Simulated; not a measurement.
# Scatterers in a linear Au-Cl chain, part 3 of 6

Wanted: T(E), conductance and thermopower of the chain with each of a few defects.

DFT PBE, plane waves, PAW; relaxation of a chain's period (the session's first sound run).

So far, conductance of the lead as this run defines it (G₀): step 3 (the perfect wire) 8.5e-11.

### 5. Transmission between the leads, 14 atoms, spin collinear, defect one Au replaced by Ta

This step: DFT PBE, plane waves, PAW; transmission of a junction in a chain.

The cell is now read as a scatterer between two semi-infinite leads, named by two sites one period apart. The scattering states in its self-consistent potential are matched to the leads' states at each energy. One point across is taken, as for a wire in vacuum.

The input, input.yaml:

```yaml
crystal:
  lattice:
    - [7.5, 0.0, 0.0]
    - [0.0, 7.5, 0.0]
    - [0.0, 0.0, 32.7987395177]
  atoms:
    - { symbol: Au, position: [0.5, 0.5, -1.0e-10] }
    - { symbol: Cl, position: [0.5, 0.5, 0.0700957679] }
    - { symbol: Au, position: [0.5, 0.5, 0.1401915349] }
    - { symbol: Cl, position: [0.5, 0.5, 0.2102873029] }
    - { symbol: Au, position: [0.5, 0.5, 0.2803830704] }
    - { symbol: Cl, position: [0.5, 0.5, 0.3504788379] }
    - { symbol: Ta, position: [0.5, 0.5, 0.4241331434], spin: 1.41 }
    - { symbol: Cl, position: [0.5, 0.5, 0.4953784545] }
    - { symbol: Au, position: [0.5, 0.5, 0.5794253944] }
    - { symbol: Cl, position: [0.5, 0.5, 0.6495211619] }
    - { symbol: Au, position: [0.5, 0.5, 0.7196169299] }
    - { symbol: Cl, position: [0.5, 0.5, 0.7897126969] }
    - { symbol: Au, position: [0.5, 0.5, 0.8598084649] }
    - { symbol: Cl, position: [0.5, 0.5, 0.9299042324] }
magnetization:
  spin_polarized: true
kpoints:
  mp_grid: { grid: [1, 1, 4] }
scf:
  occupations: { method: fermi_dirac, width: 0.05 }
hamiltonian:
  xc: pbe
output:
  transmission:
    e_range: [-2, 2]
    de: 0.035
    kmesh: [1, 1]
    reduced_basis: true
    leads: [[12, 0]]
  dos: { projected: true, e_range: [-4, 3] }
  write_potential: true
  write_density: true
  volumetric_format: npy
  elf: true
```

Command:

```
dft run input.yaml --threads 4 --pin off --max-ram 8192MiB --backend cpu --events-out ev --progress --plain --runs-dir out
```

Numbers of over 12 decimals in the logs are rounded to 6 here.

What it wrote:

```text
[...]
Crystal: 14 atoms, lattice volume = 1844.929 Å³
Basis set: ecut = 420 eV, 36125 PW (Γ)
Bands: 107, of which v1, the nominal top of the filled ones, is band 88 counted from 1 (87 counted from 0)
Symmetry: 8 space group operations
[...]
k-points: 3 of 4 (time reversal used)
[...]
Starting moments: Σ|m| = 1.41 μB on 1 of 14 sites
[...]
SCF iter   1: F=—  HF=-96381.501777 eV  |F-HF|=—  |Δ(HF+E_count)|=         —  Δρ=1.02e-2 (↑1.02e-2 ↓9.51e-3)  dr2=1.24e1  dr2_m=6.33e-2  M=1.120 μB ∫|m|=1.263 μB  β_m=0.30  ethr=3.10e-3  ⟨swp⟩=11.0  Hψ=3265  notcnv=0  defer=8
[...]
SCF iter  34: F=-96379.157270 eV  HF=-96379.157270 eV  |F-HF|=6.02e-9  |Δ(HF+E_count)|=   2.46e-8  Δρ=5.29e-7 (↑5.29e-7 ↓3.82e-7)  dr2=1.42e-8  dr2_m=2.23e-9  M=3.801 μB ∫|m|=3.941 μB  ethr=5.68e-11  ⟨swp⟩=24.0  Hψ=3339  notcnv=0
SCF 1 converged in 34 iterations: F = -96379.157270 eV  dr2 = 1.42e-8
[...]
at 6 of the mixer's solves, the last at iteration 17, it left a direction of its history that read negative out of its fit and stepped the other way along it
transmission: 82 of 492 steps passed
transmission: 123 of 492 steps passed
[...]
transmission: 492 of 492 steps passed
WARN: The output density's exchange-correlation potential varies sharply where the density is thin. Do not read a vacuum level from v_tot or v_xc, or from such a field of the output density. On a cell that repeats whose density bears no net charge and no dipole along the vacuum's axis use v_es (v_loc + v_h of the components); under efield.dipole_correction with no amplitude use v_es + v_field, which holds any externa [...]
Second SCF, for the conductance: iteration 1, dr2 9.869e-2 eV
Second SCF, for the conductance: iteration 2, dr2 1.146e-1 eV
Second SCF, for the conductance: iteration 3, dr2 3.036e0 eV
Second SCF, for the conductance: iteration 4, dr2 1.577e-2 eV
Second SCF, for the conductance: iteration 5, dr2 5.482e-4 eV
Second SCF, for the conductance: iteration 6, dr2 1.669e-2 eV
Second SCF, for the conductance: iteration 7, dr2 4.232e-4 eV
Second SCF, for the conductance: iteration 8, dr2 1.243e-4 eV
Second SCF, for the conductance: iteration 9, dr2 4.781e-6 eV
Second SCF, for the conductance: iteration 10, dr2 1.594e-6 eV
Second SCF, for the conductance: iteration 11, dr2 2.570e-8 eV
Second SCF, for the conductance: iteration 12, dr2 5.218e-10 eV
transmission: 82 of 492 steps passed
transmission: 123 of 492 steps passed
[...]
transmission: 492 of 492 steps passed
SCF converged after 34 iterations
Magnetization: 3.8011 μB (89.9006 up, 86.0994 down)
Absolute magnetization: 3.9454 μB (∫|ρ↑−ρ↓|, with the PAW one-centre terms)
[...]
Per-site moments (μB) at R_I (Å): [(0.00260298, 0.948359), (0.00295903, 0.948359), (0.00645545, 0.948359), (0.00497964, 0.948359), (0.010020, 0.948359), (-0.012825, 0.948359), (1.414395, 0.963912), (-0.020220, 0.963912), (0.044017, 0.948359), (0.017066, 0.948359), (0.011152, 0.948359), (0.00460591, 0.948359), (0.00324432, 0.948359), (0.00168822, 0.948359)]
Free energy (F): -96379.157270 eV
[...]
Internal energy: -96379.069625 eV  (E = F + TS)
E sigma→0 (E₀):  -96379.113448 eV
Entropy (-TS):   -0.087645 eV (-6.260 meV/atom)
Fermi energy:    -2.528004 eV
[...]
--- Band table (eV; the first three rows and the last of 6) ---
  k-point 0 ↑: bands = [... 84 lower, -3.8780, -3.4219, -3.4219, -3.1729, -3.1503, -2.5884, -2.4361, -2.4361, ... 15 higher]
  k-point 1 ↑: bands = [... 84 lower, -3.8735, -3.4233, -3.4233, -3.1729, -3.1503, -2.5581, -2.4360, -2.4360, ... 15 higher]
  k-point 2 ↑: bands = [... 84 lower, -3.8692, -3.4246, -3.4246, -3.1729, -3.1503, -2.5157, -2.4359, -2.4359, ... 15 higher]
  k-point 2 ↓: bands = [... 84 lower, -3.4138, -3.4138, -2.3564, -2.1959, -2.1401, -1.2824, -1.2824, -1.0356, ... 15 higher]
--- Transmission ---
  basis      : 497 plane waves across, 41 finite elements along
  points     : 1, standing for a mesh of 1 x 1
[...]
crystal 0  : Cl1Au1, at the sites [12, 0], period 4.5981 Å, over 27.59 Å; its Hamiltonian steps by up to 342.3 meV: too much for a lead, lay more layers or, if its atoms are ordered, name the step of that order
[...]
filled         : 159.3 meV over the level at which it is neutral
    channels       : 0.000000e0 up, 0.000000e0 down
[...]
slowest decay  : 0.1370 /Å at (0.0000, 0.0000)
  junction   : crystal 0 to crystal 0, 1.85 to 30.05 Å
    transmission   : 0.000000e0 up, 0.000000e0 down
    error estimate : 0.000000e0 up, 0.000000e0 down from the reduction of the transverse basis, at the most 1.343498e-5 at 1.955000 eV
    conductance    : 3.2185e5 S/m² at 300 K (3.2412e5 on every other energy)
    error estimate : 0.7 % from the energy spacing and 0.0 % from band edges of the leads and from resonances (wavevectors taken as independent; lower de), 0.1 % from the reduction of the transverse basis, 2788.3 % from the steps of its leads' Hamiltonians or their offsets (lay more layers), 99.8 % from the distance to neutral
    resistance     : 2.9249e6 Ω µm² beyond half of each lead's own
```

Run time: 5.3 min. Hardware: 4 threads of Arm Neoverse V1, shared host; peak memory 4.4 GiB; 19 min of CPU time.

Numbers from this step:

| Property | Result |
| --- | --- |
| energy at zero smearing | -96379.1134 eV |
| total moment | 3.801 μB |
| absolute moment | 3.945 μB |
| transmission at the energy nearest the Fermi level, spin up | 0 |
| transmission at the energy nearest the Fermi level, spin down | 0 |
| channels at the energy nearest the Fermi level, spin up | 0 |
| channels at the energy nearest the Fermi level, spin down | 0 |
| step of the lead's Hamiltonian | 342.3 meV |
| slowest decay in the lead at the energy nearest the Fermi level | 0.137 Å⁻¹ |
| conductance of the junction | 2.34e-9 G₀ |

Transmission against energy, zero at the Fermi level:

```
energy (eV)  spin up  spin down
     -2.000  0.00806    0.00293
     -1.790  0.00605    0.00206
     -1.615  0.00416    0.00134
     -1.405  0.00220     6.4e-4
     -1.195  0.00104     2.6e-4
     -0.985   5.2e-4     1.0e-4
     -0.810   3.2e-4     5.2e-5
     -0.600        0          0
     -0.390        0          0
     -0.215        0          0
     -0.005        0          0
      0.205        0          0
      0.415        0          0
      0.590    0.118      0.157
      0.800    0.143      0.145
      1.010    0.159      0.140
      1.185    0.173      0.141
      1.395    0.189      0.145
      1.605    0.205      0.151
      1.815    0.218      0.156
```

The open channels of the lead by energy, zero at the Fermi level:

```
energy (eV)  spin up  spin down
     -2.000        3          3
     -1.790        2          3
     -1.615        2          2
     -1.405        2          2
     -1.195        2          2
     -0.985        2          2
     -0.810        2          2
     -0.600        0          0
     -0.390        0          0
     -0.215        0          0
     -0.005        0          0
      0.205        0          0
      0.415        0          0
      0.590        1          1
      0.800        1          1
      1.010        1          1
      1.185        1          1
      1.395        1          1
      1.605        1          1
      1.815        1          1
```

Projected DOS an atom over height of the atomic layer and energy from the Fermi level. Layers: Cl Au Cl Au Cl Ta Cl Au Cl Au Cl Au Cl Au (hydrogen named only where alone); broadened by a Gaussian of 0.15 eV, since few k-points sample the long cell.

Ten even steps from '0' (0.0 states/eV) to '9' (12.8 states/eV), each cell a mean:
```
00000200000000
00000200000000
00000000000000
00000000000000
00000200000000
00000301000000
00000100000000
00000100000000
00000300000000
00000100011110
00000000000000
10000000110001
00000000010200
01000101120302
01000002050703
03100005061508
07110009020104
05010003010000
01040001010000
00090000000000
01050001001001
11010001101210
```
Columns: height of the atomic layer (Å) from 2.30 to 32.8 (not evenly spaced); rows upwards: energy from the Fermi level (eV) from -3.98 to 1.47.

Spin density in the ca plane at fractional y = 0.500, with atoms of Au and Cl and Ta within 0.2 Å of it.

Values in e/Å³, 11 rows by 16 columns, each cell a mean:
```
 0.00  0.00  0.00  0.00  0.00  0.00  0.00  0.00  0.00  0.00  0.00  0.00  0.00  0.00  0.00  0.00
 0.00  0.00  0.00  0.00  0.00  0.00  0.00  0.00  0.00  0.01  0.00  0.00  0.00  0.00  0.00  0.00
 0.00  0.00  0.00  0.00  0.00  0.00  0.00  0.00  0.02  0.03  0.01  0.00  0.00  0.00  0.00  0.00
 0.00  0.00  0.00  0.00  0.00  0.00  0.00  0.00  0.06  0.18  0.03  0.00  0.00  0.01  0.01  0.00
 0.00  0.00  0.00  0.00  0.00  0.00  0.00  0.00  0.10  0.34  0.06 -0.01  0.00  0.02  0.00  0.01
 0.00  0.00  0.00  0.00  0.01  0.01  0.00  0.00  0.13  0.24  0.09  0.00 -0.01  0.03  0.02  0.01
 0.00  0.00  0.00  0.00  0.00  0.00  0.00  0.00  0.09  0.35  0.05  0.00  0.00  0.02  0.00  0.00
 0.00  0.00  0.00  0.00  0.00  0.00  0.00  0.00  0.04  0.11  0.03  0.00  0.00  0.00  0.00  0.00
 0.00  0.00  0.00  0.00  0.00  0.00  0.00  0.00  0.01  0.02  0.01  0.00  0.00  0.00  0.00  0.00
 0.00  0.00  0.00  0.00  0.00  0.00  0.00  0.00  0.00  0.00  0.00  0.00  0.00  0.00  0.00  0.00
 0.00  0.00  0.00  0.00  0.00  0.00  0.00  0.00  0.00  0.00  0.00  0.00  0.00  0.00  0.00  0.00
```
Columns run along c (16.0 Å, from fractional 0.14 to 0.63 of the cell), rows up along a (7.5 Å). Atoms in or near the plane, at fractional coordinates: Cl at (0.21, 0.50), Au at (0.28, 0.50), Cl at (0.35, 0.50), Ta at (0.42, 0.50), Cl at (0.50, 0.50), Au at (0.58, 0.50).

ELF in the ca plane at fractional y = 0.500, with atoms of Au and Cl and Ta within 0.2 Å of it. It is the smooth field of the valence electrons, not physical close to the nuclei.

Ten even steps from '0' (0.00) to '9' (0.88), each cell a mean:
```
00000000000000000000000135520000000000000000
00000000000000000000000234431000000000000000
00000000000000000000000234431000000000000000
10000000000011000000001345542000000000111000
11000121000111100011101356642111110001111100
22101454201222210245421356642234541001222210
33214788511333311578752246532368874112333212
54226999732455423899972147731589997212455423
66338989842566525988983377762698899413566525
86348636853688626854783572383685389513687535
76338867843677525976883474573697699413677535
65337999832565424899983258741699998313565424
43225899622344322689862146631479986112344322
32112676311233211366631246642246752002333211
21100233100122100123211356642123320001222100
11000010000111100000001356542100000000111000
00000000000000000000001245431000000000000000
00000000000000000000000234431000000000000000
00000000000000000000000135421000000000000000
00000000000000000000000135520000000000000000
```
Columns run along c (16.0 Å, from fractional 0.14 to 0.63 of the cell), rows up along a (7.5 Å). Atoms in or near the plane, at fractional coordinates: Cl at (0.21, 0.50), Au at (0.28, 0.50), Cl at (0.35, 0.50), Ta at (0.42, 0.50), Cl at (0.50, 0.50), Au at (0.58, 0.50).

Valence density in the ca plane at fractional y = 0.500, with atoms of Au and Cl and Ta within 0.2 Å of it. It is the smooth field of the valence electrons, not physical close to the nuclei.

Values in units of 1e0 e/Å³, 11 rows by 16 columns, each cell a mean:
```
0.0 0.0 0.0 0.0 0.0 0.0 0.0 0.0 0.0 0.0 0.0 0.0 0.0 0.0 0.0 0.0
0.0 0.0 0.0 0.0 0.0 0.0 0.0 0.0 0.0 0.0 0.0 0.0 0.0 0.0 0.0 0.0
0.0 0.0 0.0 0.0 0.0 0.0 0.0 0.0 0.0 0.0 0.0 0.0 0.0 0.0 0.0 0.0
0.3 0.1 0.2 0.1 0.3 0.1 0.2 0.2 0.1 0.3 0.1 0.2 0.1 0.2 0.2 0.1
3.8 0.6 1.3 0.6 4.8 1.6 1.0 1.0 1.6 4.7 0.6 1.3 0.6 1.8 1.9 0.7
7.9 1.0 1.1 1.1 9.8 3.2 1.1 1.1 3.3 9.8 1.1 1.1 1.0 3.0 3.1 1.1
2.1 0.4 1.0 0.4 2.6 0.9 0.8 0.8 0.9 2.6 0.4 1.0 0.4 1.1 1.2 0.5
0.1 0.1 0.1 0.1 0.1 0.1 0.1 0.1 0.1 0.1 0.1 0.1 0.1 0.1 0.1 0.1
0.0 0.0 0.0 0.0 0.0 0.0 0.0 0.0 0.0 0.0 0.0 0.0 0.0 0.0 0.0 0.0
0.0 0.0 0.0 0.0 0.0 0.0 0.0 0.0 0.0 0.0 0.0 0.0 0.0 0.0 0.0 0.0
0.0 0.0 0.0 0.0 0.0 0.0 0.0 0.0 0.0 0.0 0.0 0.0 0.0 0.0 0.0 0.0
```
Columns run along c (16.0 Å, from fractional 0.00 to 0.49 of the cell), rows up along a (7.5 Å). Atoms in or near the plane, at fractional coordinates: Cl at (0.07, 0.50), Au at (0.14, 0.50), Cl at (0.21, 0.50), Au at (0.28, 0.50), Cl at (0.35, 0.50), Ta at (0.42, 0.50).

The conductance is 2.3e-9 G₀, with 0 spin-up and 0 spin-down channels open in the lead. The lead's Hamiltonian steps by 342.3 meV, which the program calls too much for a lead. The largest term of the program's error estimate is over 1000 %.

### 6. Relaxing the junction, 14 atoms, spin none, defect one Au replaced by Na

This step: DFT PBE, plane waves, PAW; relaxation of a junction in a chain, ends held.

System of this step: linear Au-Cl chain, one Au replaced by Na. The cell holds 14 atoms: 6 Au, 7 Cl and 1 Na. Cell: a = 7.500 Å, b = 7.500 Å, c = 32.727 Å, α = 90.0°, β = 90.0°, γ = 90.0°. Regions: held atoms, 12 atoms (6 Au and 6 Cl); free atoms, 2 atoms (1 Na and 1 Cl). Vacuum lies along a and b. The structure's axis is c.

2 atoms at the defect are free to relax, while 12 stay where the perfect chain has them, so that the ends still repeat as a lead.

The input, input.yaml:

```yaml
crystal:
  lattice:
    - [7.5, 0.0, 0.0]
    - [0.0, 7.5, 0.0]
    - [0.0, 0.0, 32.7267395177]
  atoms:
    - { symbol: Au, position: [0.5, 0.5, 0.0] }
    - { symbol: Cl, position: [0.5, 0.5, 0.070249981] }
    - { symbol: Au, position: [0.5, 0.5, 0.140499962] }
    - { symbol: Cl, position: [0.5, 0.5, 0.210749942] }
    - { symbol: Au, position: [0.5, 0.5, 0.280999923] }
    - { symbol: Cl, position: [0.5, 0.5, 0.351249904] }
    - { symbol: Na, position: [0.5, 0.5, 0.429750019] }
    - { symbol: Cl, position: [0.5, 0.5, 0.508250134] }
    - { symbol: Au, position: [0.5, 0.5, 0.578500115] }
    - { symbol: Cl, position: [0.5, 0.5, 0.648750096] }
    - { symbol: Au, position: [0.5, 0.5, 0.719000077] }
    - { symbol: Cl, position: [0.5, 0.5, 0.789250058] }
    - { symbol: Au, position: [0.5, 0.5, 0.859500038] }
    - { symbol: Cl, position: [0.5, 0.5, 0.929750019] }
kpoints:
  mp_grid: { grid: [1, 1, 2] }
scf:
  occupations: { method: fermi_dirac, width: 0.05 }
hamiltonian:
  xc: pbe
relax:
  constraints: [{ sites: [0, 1, 2, 3, 4, 5, 8, 9, 10, 11, 12, 13] }]
  f_tol: 0.03
  max_steps: 40
```

What it wrote:

```text
[...]
Crystal: 14 atoms, lattice volume = 1840.879 Å³
Basis set: ecut = 420 eV, 36029 PW (Γ), exchange–correlation on 108×108×450 points (8 copies of the dense FFT grid, shifted against one another)
Bands: 104, of which v1, the nominal top of the filled ones, is band 86 counted from 1 (85 counted from 0)
Symmetry: 8 space group operations
k-points: 2
[...]
SCF iter   1: F=—  HF=-87940.371586 eV  |F-HF|=—  |Δ(HF+E_count)|=         —  Δρ=1.57e-3  dr2=7.50e-2  ethr=1.77e-3  ⟨swp⟩=8.5  Hψ=846  notcnv=0  defer=8
[...]
SCF iter   6: F=-87940.365208 eV  HF=-87940.365208 eV  |F-HF|=2.14e-7  |Δ(HF+E_count)|=   2.17e-6  Δρ=5.94e-6  dr2=5.34e-7  ethr=2.73e-9  ⟨swp⟩=2.0  Hψ=573  notcnv=0
SCF 1 converged in 6 iterations: F = -87940.365208 eV  dr2 = 5.34e-7
[...]
relax step   1: F+E_penalty+E_count = -87940.36520817 eV  Δ(F+E_penalty+E_count) = +0.000e0 eV  max|allowed force component| = 1.048e-1 eV/Å  Δτ_max = 0.0000 Å  (6 SCF iters, dr2 threshold 2.25e-5 eV, accepted)
[...]
SCF iter   5: F=-87940.365654 eV  HF=-87940.365654 eV  |F-HF|=7.28e-10  |Δ(HF+E_count)|=   2.87e-8  Δρ=6.71e-7  dr2=7.39e-9  ethr=5.81e-11  ⟨swp⟩=4.0  Hψ=654  notcnv=0
SCF 2 converged in 5 iterations: F = -87940.365654 eV  dr2 = 7.39e-9
[...]
relax step   2: F+E_penalty+E_count = -87940.36565443 eV  Δ(F+E_penalty+E_count) = -4.463e-4 eV  max|allowed force component| = 2.724e-2 eV/Å  Δτ_max = 0.0068 Å  (5 SCF iters, accepted)
SCF converged after 5 iterations
Free energy (F): -87940.365654 eV
[...]
Internal energy: -87940.365653 eV  (E = F + TS)
E sigma→0 (E₀):  -87940.365654 eV
Entropy (-TS):   -0.000001 eV (-0.000 meV/atom)
Fermi energy:    -3.044023 eV
[...]
--- Forces (eV/Å), atoms counted from 1 ---
  atom   1  Au     0.00000000     0.00000000    -0.00133860
  atom   2  Cl     0.00000000     0.00000000     0.00938902
  atom   3  Au     0.00000000     0.00000000     0.00283231
  atom   4  Cl     0.00000000     0.00000000    -0.03190988
  atom   5  Au    -0.00000000     0.00000000     0.28023286
  atom   6  Cl     0.00000000     0.00000000    -0.09533016
  atom   7  Na     0.00000000     0.00000000    -0.00050644
  atom   8  Cl    -0.00000000     0.00000000     0.02724423
  atom   9  Au    -0.00000000     0.00000000    -0.21691721
  atom  10  Cl    -0.00000000     0.00000000     0.03819974
  atom  11  Au     0.00000000     0.00000000    -0.00371060
  atom  12  Cl    -0.00000000     0.00000000    -0.00918371
  atom  13  Au     0.00000000     0.00000000     0.00070228
  atom  14  Cl    -0.00000000     0.00000000     0.00029056
  max |Σ_I F_I| component: 5.62e-6 eV/Å
--- Relaxed structure (2 steps of the walk, 2 accepted, 0 SCFs on fresh bases) ---
  F+E_penalty+E_count = -87940.36565443 eV   max|allowed force component| = 2.724e-2 eV/Å
  atoms:
    - { symbol: Au, position: [0.5, 0.5, 1.4285715418156057e-10] }
    - { symbol: Cl, position: [0.5, 0.5, 0.070250] }
    - { symbol: Au, position: [0.5, 0.5, 0.140500] }
    - { symbol: Cl, position: [0.5, 0.5, 0.210750] }
    - { symbol: Au, position: [0.5, 0.5, 0.281000] }
    - { symbol: Cl, position: [0.5, 0.5, 0.351250] }
    - { symbol: Na, position: [0.5, 0.5, 0.429852] }
    - { symbol: Cl, position: [0.5, 0.5, 0.508456] }
    - { symbol: Au, position: [0.5, 0.5, 0.578500] }
    - { symbol: Cl, position: [0.5, 0.5, 0.648750] }
    - { symbol: Au, position: [0.5, 0.5, 0.719000] }
    - { symbol: Cl, position: [0.5, 0.5, 0.789250] }
    - { symbol: Au, position: [0.5, 0.5, 0.859500] }
    - { symbol: Cl, position: [0.5, 0.5, 0.929750] }
```

It took 9.1 s on 4 threads; peak memory 2.1 GiB; 35 s of CPU time.

Relaxation path:

```
step  energy less that of the first step (eV)  largest force component (eV/Å)
   1                                   0.0000                          0.1048
   2                                  -0.0004                          0.0272
```

Final coordinates:

```cif
data_structure
_symmetry_space_group_name_H-M 'P 1'
_symmetry_Int_Tables_number 1
_cell_length_a 7.5000
_cell_length_b 7.5000
_cell_length_c 32.7267
_cell_angle_alpha 90.000
_cell_angle_beta 90.000
_cell_angle_gamma 90.000
_cell_volume 1840.88
loop_
_atom_site_label
_atom_site_type_symbol
_atom_site_fract_x
_atom_site_fract_y
_atom_site_fract_z
_atom_site_occupancy
Au1 Au 0.50000 0.50000 0.00000 1
Cl2 Cl 0.50000 0.50000 0.07025 1
Au3 Au 0.50000 0.50000 0.14050 1
Cl4 Cl 0.50000 0.50000 0.21075 1
Au5 Au 0.50000 0.50000 0.28100 1
Cl6 Cl 0.50000 0.50000 0.35125 1
Na7 Na 0.50000 0.50000 0.42985 1
Cl8 Cl 0.50000 0.50000 0.50846 1
Au9 Au 0.50000 0.50000 0.57850 1
Cl10 Cl 0.50000 0.50000 0.64875 1
Au11 Au 0.50000 0.50000 0.71900 1
Cl12 Cl 0.50000 0.50000 0.78925 1
Au13 Au 0.50000 0.50000 0.85950 1
Cl14 Cl 0.50000 0.50000 0.92975 1
```

The largest force component on a free atom ends at 0.027 eV/Å, under the limit of 0.03. Na ends nearest to Cl at 2.57 Å and Cl at 2.57 Å.

(Part 3 of 6 ends here.)

[Logs are printed without paths, hosts, clocks, repeated set-up lines and the standing remarks that a program may print on its own settings, such as how far it seeks lower states.]

[Hosts, paths, dates, database ids (printed as entryN), source tags and the programs' standing remarks are cut or masked in the printed files.]
